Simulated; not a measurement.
Computed results, one entry a study.

```
Be20Pd3Au (Au on 25 % of the Pd sites, one arrangement): spectral function in th
1.0
     6.00612    0.00000    0.00000
     0.00000    6.00612    0.00000
     0.00000    0.00000    6.00612
Pd Au Be
3 1 20
Direct
  0.00000 0.00000 0.00000
  0.50000 0.00000 0.50000
  0.00000 0.50000 0.50000
  0.50000 0.50000 0.00000
  0.37360 0.37360 0.37797
  0.87541 0.87541 0.37541
  0.87797 0.37360 0.87360
  0.37360 0.87797 0.87360
  0.37360 0.62640 0.62203
  0.87541 0.12459 0.62459
  0.87797 0.62640 0.12640
  0.37360 0.12203 0.12640
  0.62640 0.62640 0.37797
  0.12459 0.12459 0.37541
  0.12203 0.62640 0.87360
  0.62640 0.12203 0.87360
  0.62640 0.37360 0.62203
  0.12459 0.87541 0.62459
  0.12203 0.37360 0.12640
  0.62640 0.87797 0.12640
  0.75444 0.75444 0.74556
  0.24556 0.24556 0.74556
  0.24556 0.75444 0.25444
  0.75444 0.24556 0.25444
# method: DFT, r2SCAN, plane-wave PAW, default files, scalar-relativistic
# program: unnamed code
# settings of one run: cutoff 500 eV, 6×6×6 k-mesh, Fermi-Dirac occupations, smearing width 0.05 eV, photon energies (21.2, 60, 150, 1486.7, 8047.8) eV, gaussian fwhm 0.45 eV, lorentzian fwhm at zero 0.05 eV, lorentzian slope 0.08 eV per eV, sample temperature 300 K, light linear, emission gaussian fwhm 0.3 eV, DOS method Gaussian, spectral half width 0.15 eV, supercell matrix ([-1, 1, 1], [1, -1, 1], [1, 1, -1]), paw
# cost: 3 runs, 56 s in all on 4 threads of Intel Xeon Platinum 8488C (Sapphire Rapids), shared host (the runs of this entry)
# notes: The structure was built from a prototype and need not be the compound’s stable phase. The program’s warnings: gradients without spin orbit. Spin–orbit coupling is left out, which matters for the heavy atoms here.
# least gap of the main run, on its meshes and path: under 0.05 eV or none
# weight of the stored levels near the edges (6 eV each way at most) held by levels of under half a state: 35 %, in 13.5 levels a point
# strongest listed peak within 13 eV of the zero, at 1486.7 eV: 4.8 eV binding, mostly Pd 4d
# strongest listed peak within 13 eV of the zero, at 21.2 eV: 4.8 eV binding, mostly Pd 4d
# Au 5d centre of the filled part: -6.58 eV (9.7 states an atom)
```

[Logs are printed without paths, hosts, clocks, repeated set-up lines and the standing remarks that a program may print on its own settings, such as how far it seeks lower states.]

[Hosts, paths, dates, database ids (printed as entryN), source tags and the programs' standing remarks are cut or masked in the printed files.]

[Maps of the electrostatic potential energy from the program leave out the sawtooth potential of an applied field or a dipole correction, so their vacuum need not be flat; work functions include it.]
